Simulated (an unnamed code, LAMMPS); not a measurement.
# Amorphous 64SiO2-25Y2O3-11Al2O3 (mol %) (164 atoms): where an added charge goes, part 2 of 4

Aim: add and remove one electron in amorphous 64SiO2-25Y2O3-11Al2O3 (mol %) (164 atoms), with atoms held and relaxed, and read trapping energy and localisation.

unnamed code; Kohn-Sham DFT, LDA, PAW (set soft_1), plane waves.

The cell: 28 Si, 22 Y, 10 Al and 104 O. The quench rate of 10 K/ps far exceeds what a furnace or splat quench reaches. The starting topology of bonds comes from the classical model. Sampling is at Γ alone, for a cell whose shortest periodic width is 13 Å.

So far. Step 2 (Single point at the start): The r.m.s. force at the start is 0.69 eV/Å. Step 3 (Relaxation): The relaxation converged after 14 steps, 6.07 eV below its start, with a largest force component of 0.034 eV/Å.

### 4. Single point at the relaxed geometry

One more single point at the end of the walk gives the fuller output and checks the residual forces.

The input, input.yaml:

```yaml
crystal:
  lattice:
    - [13.26404, 0.0, 0.0]
    - [0.0, 13.26404, 0.0]
    - [0.0, 0.0, 13.26404]
  atoms:
    - { symbol: Si, position: [0.80408, 0.7697, 0.40265] }
    - { symbol: Si, position: [0.48158, 0.47919, 0.15147] }
    - { symbol: Si, position: [0.01338, 0.09588, 0.06428] }
    - { symbol: Si, position: [0.74774, 0.57725, 0.53134] }
    - { symbol: Si, position: [0.1752, 0.76411, 0.21266] }
    - { symbol: Si, position: [0.29095, 0.22547, 0.70619] }
    [... 152 atom lines left out ...]
    - { symbol: O, position: [0.62053, 0.3434, 0.34456] }
    - { symbol: O, position: [0.72007, 0.89763, 0.73802] }
    - { symbol: O, position: [0.88951, 0.74711, 0.31924] }
    - { symbol: O, position: [0.84723, 0.27385, 0.43329] }
    - { symbol: O, position: [0.4888, 0.10907, 0.87846] }
    - { symbol: O, position: [0.64956, 0.79527, 0.57991] }
kpoints:
  mp_grid: { grid: [1, 1, 1] }
hamiltonian:
  xc: lda
  pseudopotentials: { kind: paw, paw: { folder: soft_1 }, xc_functional: pbe }
scf:
  occupations: { method: fixed }
output:
  forces: true
  stress: true
  populations: true
  dos:
    method: { smearing: { sigma: 0.08 } }
    de: 0.1
    projected: { site_lists: { Al: [Al], O: [O], Si: [Si], "Y": ["Y"] } }
  eigenvalues: true
  write_density: true
  write_potential: true
  volumetric_format: npy
```

On the command line:

```bash
> dft run input.yaml --threads 8 --pin off --max-ram 15872MiB --backend cpu --events-out ev --progress --plain --runs-dir out
```

Numbers of over 12 decimals in the logs are rounded to 6 here.

What it wrote:

```text
[...]
Crystal: 164 atoms, lattice volume = 2333.606 Å³
Basis set: ecut = 420 eV, 45769 PW (Γ)
Bands: 668, of which v1, the nominal top of the filled ones, is band 504 counted from 1 (503 counted from 0)
Symmetry: 1 space group operations
[...]
k-points: 1
[...]
SCF iter   1: F=—  HF=-162647.971028 eV  |F-HF|=—  |Δ(HF+E_count)|=         —  Δρ=8.00e-2  dr2=2.45e2  ethr=3.10e-3  ⟨swp⟩=5.0  Hψ=2226  notcnv=0  defer=160
[...]
SCF iter  15: F=-162564.026263 eV  HF=-162564.026263 eV  |F-HF|=2.28e-8  |Δ(HF+E_count)|=   6.47e-8  Δρ=1.53e-6  dr2=5.43e-8  ethr=9.92e-12  ⟨swp⟩=23.0  Hψ=6462  notcnv=0
SCF 1 converged in 15 iterations: F = -162564.026263 eV  dr2 = 5.43e-8
[...]
SCF converged after 15 iterations
Free energy (F): -162564.026263 eV
[...]
Internal energy: -162564.026263 eV  (E = F + TS)
E sigma→0 (E₀):  -162564.026263 eV
Fermi energy:    4.319575 eV
[...]
--- Forces (eV/Å), atoms counted from 1 ---
  atom   1  Si    -0.01481609    -0.01387034     0.00615220
  atom   2  Si    -0.00389780     0.01213225    -0.00922818
  atom   3  Si     0.00484057     0.01219993     0.00863929
  atom   4  Si     0.00056842    -0.01388119    -0.00274573
  atom   5  Si     0.00502847    -0.00993712    -0.00689906
  atom   6  Si    -0.01024731     0.01091230     0.02625223
  atom   7  Si    -0.00565857    -0.00203326     0.00191834
  atom   8  Si     0.00472491    -0.00846976     0.01381240
  atom   9  Si     0.00435423     0.01709717    -0.01023534
  atom  10  Si    -0.00280851    -0.00329261    -0.00714486
  atom  11  Si     0.00236862    -0.00008517     0.00364108
  atom  12  Si     0.00382833     0.01487795    -0.00760716
  atom  13  Si     0.00414074     0.00353485     0.00600689
  atom  14  Si    -0.00829691     0.00511599    -0.00130157
[...]
atom 163  O      0.00259589    -0.00443075     0.00284788
  atom 164  O      0.00753076     0.00484623     0.00916726
  max |Σ_I F_I| component: 3.70e-4 eV/Å
--- Stress (GPa, compression-positive) ---
       -5.289859      -0.141244      -0.000434
       -0.141244      -5.657651       1.056608
       -0.000434       1.056608      -3.115324
  P = ⅓ Tr σ = -4.6876 GPa (-46.876 kbar)
--- Band table (eV) ---
[...]
--- Löwdin populations: 164 sites ---
  site symbol       q [e]
     0     Si      2.3984
     1     Si      2.3535
     2     Si      2.3746
[...]
163      O      6.7337
  spilling = 0.008916 (of n_electrons = 1008.000000)
```

Elapsed: 38 s, on 8 threads of AMD EPYC 7B13 (Zen 3), shared host; peak memory 3.8 GiB; 4.7 min of CPU time.

Numbers from this run:

| Property | Result |
| --- | --- |
| free energy | -162564.0263 eV |
| free energy per atom | -991.2441 eV/atom |
| SCF cycles | 15 |
| pressure | -4.688 GPa |
| r.m.s. force component | 0.00765 eV/Å |
| longest force | 0.04666 eV/Å |
| Fermi energy | 4.32 eV |
| gap (highest filled to lowest empty level) | 3.81 eV |
| spilling of the projection | 0.008916 |

Löwdin charges by element and coordination (they lack the spilled electrons, 0.055 e an atom on average):

```tsv
element	coordination	atoms	mean charge (e)	spread	least	most
Al	all	10	1.27	0.0414	1.19	1.33
O	all	104	-0.731	0.033	-0.831	-0.623
O	2	39	-0.730	0.0294	-0.794	-0.623
O	3	57	-0.731	0.036	-0.831	-0.667
O	4	8	-0.736	0.0267	-0.776	-0.687
Si	all	28	1.60	0.0273	1.53	1.66
Y	all	22	1.25	0.0367	1.15	1.29
Y	4	1	1.26	0	1.26	1.26
Y	5	7	1.27	0.025	1.22	1.29
Y	6	8	1.24	0.0419	1.15	1.29
Y	7	6	1.24	0.034	1.19	1.27
```

Density of states as counts of states in windows of 1 eV (from the Fermi level), total and the larger projections:

```tsv
from (eV)	to (eV)	total	O p	Y d	Si p	O s
-18	-17	47.6	0.7	0.8	4.9	34.3
-17	-16	63.8	1.0	2.2	6.0	46.6
-16	-15	34.8	0.6	1.2	2.3	25.4
-15	-14	8.4	0.0	0.6	0.0	6.3
-14	-13	1.9	0.0	0.2	0.0	1.4
-13	-10	0.0	0.0	0.0	0.0	0.0
-10	-9	4.0	2.5	0.0	0.2	0.2
-9	-8	13.3	8.5	0.1	0.9	0.9
-8	-7	16.6	11.1	0.2	1.6	1.0
-7	-6	24.8	17.7	0.4	2.5	1.0
-6	-5	45.8	33.5	1.5	4.9	1.8
-5	-4	73.9	56.2	3.7	7.1	2.6
-4	-3	94.1	77.6	4.6	4.1	2.2
-3	-2	128.6	112.1	7.5	2.3	1.3
-2	-1	137.9	125.3	6.2	1.5	0.9
-1	0	83.3	78.0	2.6	0.6	0.4
0	1	1.7	1.6	0.0	0.0	0.0
1	3	0.0	0.0	0.0	0.0	0.0
3	4	2.0	0.0	0.2	0.0	0.4
4	5	16.8	1.4	10.4	0.4	0.7
```

The curve was stored every 0.10 eV, coarse against its broadening of 0.08 eV, so these counts are rough.

With fixed occupations the program's Fermi level is the highest filled level; weight inside the gap is the broadening of levels at its edges.

Between -26 and -18 eV lie 184 more states.

The stored curve holds about 964 of the 1008 electrons; the rest, give or take the few that broadening carries across the Fermi level, lie in deeper levels below its range.

The levels nearest the highest filled one (over half full), pooled over k-points and spins:

```tsv
level less the highest filled one (eV)	occupation
-0.198	2
-0.156	2
-0.138	2
-0.0924	2
-0.0631	2
0	2
3.81	0
4.46	0
4.51	0
4.59	0
4.77	0
4.79	0
```

Valence density in the ac plane at fractional y = 0.207, with atoms of Si and Y and Al and O within 0.2 Å of it. It is the smooth field of the valence electrons, not physical close to the nuclei.

Ten steps, logarithmic in the rise over the least value, from '0' (0.0 e/Å³) to '9' (6.6 e/Å³), each cell a mean:
```
2321000000136887420000000112233210011
0000000000124454211100000111111000000
0000000001355432211111122111111211000
0000000013699742111112444211124442100
1100000024799742100113454311235654221
3210112333566531000112333211134554334
4311246654334433111112221000123433344
2211257765335676422233210000245654322
0001234543235788533455311001369985211
0011111111123565423565422222368985200
0111111222211222223343356654345542100
1222123567532224554322479986423331000
2221124799853345775322468875334432101
3443223678753344554455444432234542112
6764311234433454334788752111122322124
6764210001134677535788852000001111124
3432100000124677533566531000000011112
1110000122212344321233210000000112211
0000002355433343112232100000000112110
0000013578655665212222100000000011100
2221012456544564211111000001111110011
6764101122223333100000000012444321124
9985200000124665310000000013677531136
7764200000147998420000000013566421124
```
Columns run along a (13.3 Å), rows up along c (13.3 Å). Atoms in or near the plane, at fractional coordinates: Si at (0.79, 0.51), Y at (0.56, 0.36), Al at (0.11, 0.47), O at (0.24, 0.47), O at (0.67, 0.50), O at (0.03, 0.05), O at (0.32, 0.82), O at (0.84, 0.62), O at (0.37, 0.00).

Electrostatic potential energy in the ac plane at fractional y = 0.207, with atoms of Si and Y and Al and O within 0.2 Å of it. With pseudopotentials it is smooth inside the atoms' cores, unlike the true potential.

Ten even steps from '0' (-32 eV) to '9' (12 eV), each cell a mean:
```
9999999999995114999999999999999999999
9999999999998778999999999999999999999
9999999999977777899998777899999999999
9999999999510388999987545789999999999
9999999998400389999987534688997577899
9999999986324799999988767789986212689
9999997651111689999988888899985000478
9999984342111446898878889999986335789
9999998887556201787545788999960017999
9999999999999767886423689999850028999
9987778999999999988666775577322489999
9855656755798899778888840013031279999
9758965300164467447888862145111489999
9865557632320016777643578898767899999
7467889999730037885000037899999999999
6469999999886424884000037899999999998
9999999999999634887421368899999999999
9999999999999888998887889999999999999
9999999987887667899999999999999999999
9999999832574224789999999999999999999
9999999976875225789999999999999999999
5469999999988777899999999999888899998
0017999999998658999999999998634899996
4358999999994002999999999998756899998
```
Columns run along a (13.3 Å; values clipped at the 3rd and 97th percentile), rows up along c (13.3 Å). Atoms in or near the plane, at fractional coordinates: Si at (0.79, 0.51), Y at (0.56, 0.36), Al at (0.11, 0.47), O at (0.24, 0.47), O at (0.67, 0.50), O at (0.03, 0.05), O at (0.32, 0.82), O at (0.84, 0.62), O at (0.37, 0.00).

The highest filled and lowest empty levels differ by 3.81 eV (at Γ alone); a local or semilocal functional tends to put such gaps too low. In a disordered cell it changes from sample to sample, and tail or defect levels can set it. Mean Löwdin charges: Al +1.27, O -0.73, Si +1.60, Y +1.25 e (they miss 0.89 % of the electrons, so they add up to more than the cell's charge). The largest share in the top eV of filled states is O p (95 % of the projected weight), and in the lowest eV of empty states Y d (56 % of the projected weight).

### 5. An extra electron, atoms held

The electron count changes by one with the atoms held: a vertical process, on a uniform background, with spin and a narrow Fermi–Dirac smearing. Its energy against the neutral cell hangs on the program's zero of potential.

The input, input.yaml:

```yaml
crystal:
  lattice:
    - [13.26404, 0.0, 0.0]
    - [0.0, 13.26404, 0.0]
    - [0.0, 0.0, 13.26404]
  atoms:
    [... the 164 atom lines of step 4 ...]
total_charge: -1
kpoints:
  mp_grid: { grid: [1, 1, 1] }
hamiltonian:
  xc: lda
  pseudopotentials: { kind: paw, paw: { folder: soft_1 }, xc_functional: pbe }
scf:
  occupations: { method: fermi_dirac, width: 0.01 }
  lower_state_search: "off"
output:
  forces: true
  stress: true
  populations: true
  dos:
    method: { smearing: { sigma: 0.1 } }
    de: 0.1
    projected: { site_lists: { Al: [Al], O: [O], Si: [Si], "Y": ["Y"] } }
  eigenvalues: true
  write_density: true
  write_potential: true
  volumetric_format: npy
magnetization:
  spin_polarized: true
  initial_magnetization: 1
```

What it wrote:

```text
[...]
Crystal: 164 atoms, lattice volume = 2333.606 Å³
Basis set: ecut = 420 eV, 45769 PW (Γ)
Bands: 669, of which v1, the nominal top of the filled ones, is band 505 counted from 1 (504 counted from 0)
Symmetry: 1 space group operations
[...]
k-points: 1
[...]
Starting moments: Σ|m| = 1 μB on 164 of 164 sites
[...]
SCF iter   1: F=—  HF=-162639.253787 eV  |F-HF|=—  |Δ(HF+E_count)|=         —  Δρ=3.93e-2 (↑3.92e-2 ↓3.93e-2)  dr2=2.47e2  dr2_m=5.47e-2  M=1.000 μB ∫|m|=1.060 μB  β_m=1.00  ethr=3.10e-3  ⟨swp⟩=6.0  Hψ=5486  notcnv=0  defer=48
[...]
spin=Collinear: Resta preconditioning applied to the charge; magnetization (m = ρ↑ − ρ↓) channel mixes plain (no charge-response kernel on spin).
SCF iter   2: F=—  HF=-162593.184023 eV  |F-HF|=—  |Δ(HF+E_count)|=         —  Δρ=2.35e-2 (↑2.35e-2 ↓2.35e-2)  dr2=1.09e2  dr2_m=3.01e-3  M=1.000 μB ∫|m|=1.069 μB  β_m=0.30  ethr=3.10e-3  ⟨swp⟩=2.0  Hψ=2197  notcnv=0  defer=315
[...]
SCF iter   8: F=—  HF=-162555.904079 eV  |F-HF|=—  |Δ(HF+E_count)|=   7.55e-3  Δρ=5.55e-4 (↑5.07e-4 ↓5.55e-4)  dr2=1.64e-2  dr2_m=2.12e-3  M=0.265 μB ∫|m|=0.296 μB  β_m=0.30  ethr=4.21e-6  ⟨swp⟩=2.5  Hψ=2010  notcnv=0  defer=312
[...]
spin-set hold released at iteration 8 (site moments contracting): the magnetisation degrees of freedom join the quasi-Newton model from the next iteration; the mixer history was flushed
SCF iter   9: F=—  HF=-162555.905939 eV  |F-HF|=—  |Δ(HF+E_count)|=   1.86e-3  Δρ=3.93e-4 (↑3.62e-4 ↓3.93e-4)  dr2=9.72e-3  dr2_m=1.11e-3  M=0.271 μB ∫|m|=0.296 μB  β_m=0.65  ethr=1.62e-6  ⟨swp⟩=1.5  Hψ=1027  notcnv=0  defer=312
SCF iter  10: F=—  HF=-162555.910415 eV  |F-HF|=—  |Δ(HF+E_count)|=   4.48e-3  Δρ=1.13e-4 (↑1.13e-4 ↓9.78e-5)  dr2=1.46e-3  dr2_m=1.16e-5  M=0.303 μB ∫|m|=0.316 μB  β_m=0.65  ethr=9.64e-7  ⟨swp⟩=3.5  Hψ=2059  notcnv=0  defer=312
[...]
SCF iter  19: F=—  HF=-162555.912035 eV  |F-HF|=—  |Δ(HF+E_count)|=   2.42e-6  Δρ=2.66e-6 (↑2.66e-6 ↓2.44e-6)  dr2=4.80e-7  dr2_m=2.33e-9  M=0.570 μB ∫|m|=0.596 μB  β_m=0.78  ethr=3.74e-11  ⟨swp⟩=4.0  Hψ=2777  notcnv=0  defer=312
SCF iter  20: F=-162555.912035 eV  HF=-162555.912035 eV  |F-HF|=7.86e-9  |Δ(HF+E_count)|=   9.37e-8  Δρ=5.77e-7 (↑3.28e-7 ↓5.77e-7)  dr2=2.78e-8  dr2_m=9.92e-10  M=0.570 μB ∫|m|=0.596 μB  ethr=9.91e-12  ⟨swp⟩=22.5  Hψ=12596  notcnv=0
SCF 1 converged in 20 iterations: F = -162555.912035 eV  dr2 = 2.78e-8
[...]
SCF converged after 20 iterations
Magnetization: 0.5701 μB (504.7850 up, 504.2150 down)
Absolute magnetization: 0.5963 μB (∫|ρ↑−ρ↓|, with the PAW one-centre terms)
[...]
Per-site moments (μB) at R_I (Å): [(0.000244781, 0.664858), (0.000344374, 0.656187), (0.00018253, 0.659145), (0.000381351, 0.663387), (4.8026948758907826e-5, [...]
Free energy (F): -162555.912035 eV
[...]
Internal energy: -162555.901626 eV  (E = F + TS)
E sigma→0 (E₀):  -162555.906831 eV
Entropy (-TS):   -0.010409 eV (-0.063 meV/atom)
Fermi energy:    8.126631 eV
[...]
Σ components = -162555.912035   (vs F -162555.912035, Δ=0.00e0)
--- Forces (eV/Å), atoms counted from 1 ---
  atom   1  Si     0.01494075    -0.03861319    -0.00420083
  atom   2  Si     0.03517121     0.02829433    -0.03922145
  atom   3  Si    -0.00919224     0.05947801    -0.01067772
  atom   4  Si     0.08202952    -0.07232331     0.05922868
[...]
atom 164  O     -0.01214813     0.02383424    -0.01851413
  max |Σ_I F_I| component: 2.56e-4 eV/Å
--- Stress (GPa, compression-positive) ---
       -5.284926      -0.166541      -0.006252
       -0.166541      -5.642676       1.031653
       -0.006252       1.031653      -3.133319
  P = ⅓ Tr σ = -4.6870 GPa (-46.870 kbar)
--- Band table (eV) ---
[...]
--- Löwdin populations: 164 sites ---
  site symbol       q [e]    m [muB]
     0     Si      2.4021     0.0017
     1     Si      2.3582     0.0023
     2     Si      2.3784     0.0015
[...]
163      O      6.7357     0.0006
  spilling = 0.008952 (of n_electrons = 1009.000000)
```

Run time: 87 s. Hardware: 8 threads; peak memory 6.8 GiB.

An extra electron, atoms held: the energy stands 8.11 eV above that of the reference, with a moment of 0.57 μB. An odd electron should give 1 μB; this run ended with the carrier shared between both spins.

The levels nearest the highest filled one (over half full), pooled over k-points and spins:

```tsv
level less the highest filled one (eV)	occupation
-3.87	1
-3.80	1
-3.79	1
0	0.785
0.0259	0.215
0.695	0
0.718	0
0.725	0
```

Spin density in the ac plane at fractional y = 0.207, with atoms of Si and Y and Al and O within 0.2 Å of it.

Values in units of 1e-3 e/Å³, 13 rows by 16 columns, each cell a mean:
```
 0.2  0.2  0.3  0.2  0.1  0.1  0.3  0.1  0.3  0.5  0.6  0.5  0.3  0.2  0.2  0.2
 0.2  0.2  0.2  0.2  0.1  0.1  0.1  0.2  0.3  0.9  1.3  0.9  0.4  0.2  0.2  0.2
 0.1  0.2  0.2  0.1  0.2  0.5  0.1  0.2  0.2  0.2  0.4  0.5  0.1 -0.1  0.1  0.2
 0.1  0.1  0.0  0.0  0.1  0.0  0.1  0.2  0.2  0.0  0.1  0.2  0.1  0.0  0.2  0.1
 0.2  0.2  0.1  0.0  0.2  0.1  0.4  0.2  0.2  0.0  0.1  0.2  0.1  0.7  0.1  0.2
 0.3  0.4  0.3  0.1  0.1  0.1  0.0  0.1  0.1  0.0  0.0  0.1  0.1  0.3  0.1  0.2
 0.1  0.2  0.1  0.3  0.2  0.2  0.1  0.0  0.1  0.1  0.4  0.7  0.1  0.0  0.1  0.1
 0.0  0.0  0.1  0.1  0.1  0.1  0.0  0.0  0.0  0.2  0.1  0.3  0.4  0.0  0.1  0.1
 0.0  0.0  0.1  0.1  0.2  0.0 -0.1  0.1  0.1  0.2  0.5  0.8  0.6  0.3  0.2  0.1
 0.1  0.1  0.1  0.1  0.1  0.0  0.0  0.2  0.2  0.3  0.6  0.7  0.6  0.3  0.1  0.1
 0.2  0.1  0.1  0.0  0.0  0.0  0.1  0.3  0.2  0.2  0.3  0.4  0.4  0.4  0.2  0.2
 0.1  0.1  0.1  0.1  0.0  0.0  0.1  0.3  0.2  0.2  0.2  0.2  0.1  0.3  0.4  0.2
 0.6  0.1  0.2  0.2  0.1  0.1  0.3  0.1  0.2  0.3  0.3  0.2  0.0  0.0  0.1  0.1
```
Columns run along a (13.3 Å), rows up along c (13.3 Å). Atoms in or near the plane, at fractional coordinates: Si at (0.79, 0.51), Y at (0.56, 0.36), Al at (0.11, 0.47), O at (0.24, 0.47), O at (0.67, 0.50), O at (0.03, 0.05), O at (0.32, 0.82), O at (0.84, 0.62), O at (0.37, 0.00).

[end of part 2 of 4]

[Logs are printed without paths, hosts, clocks, repeated set-up lines and the standing remarks that a program may print on its own settings, such as how far it seeks lower states.]

[Hosts, paths, dates, database ids (printed as entryN), source tags and the programs' standing remarks are cut or masked in the printed files.]
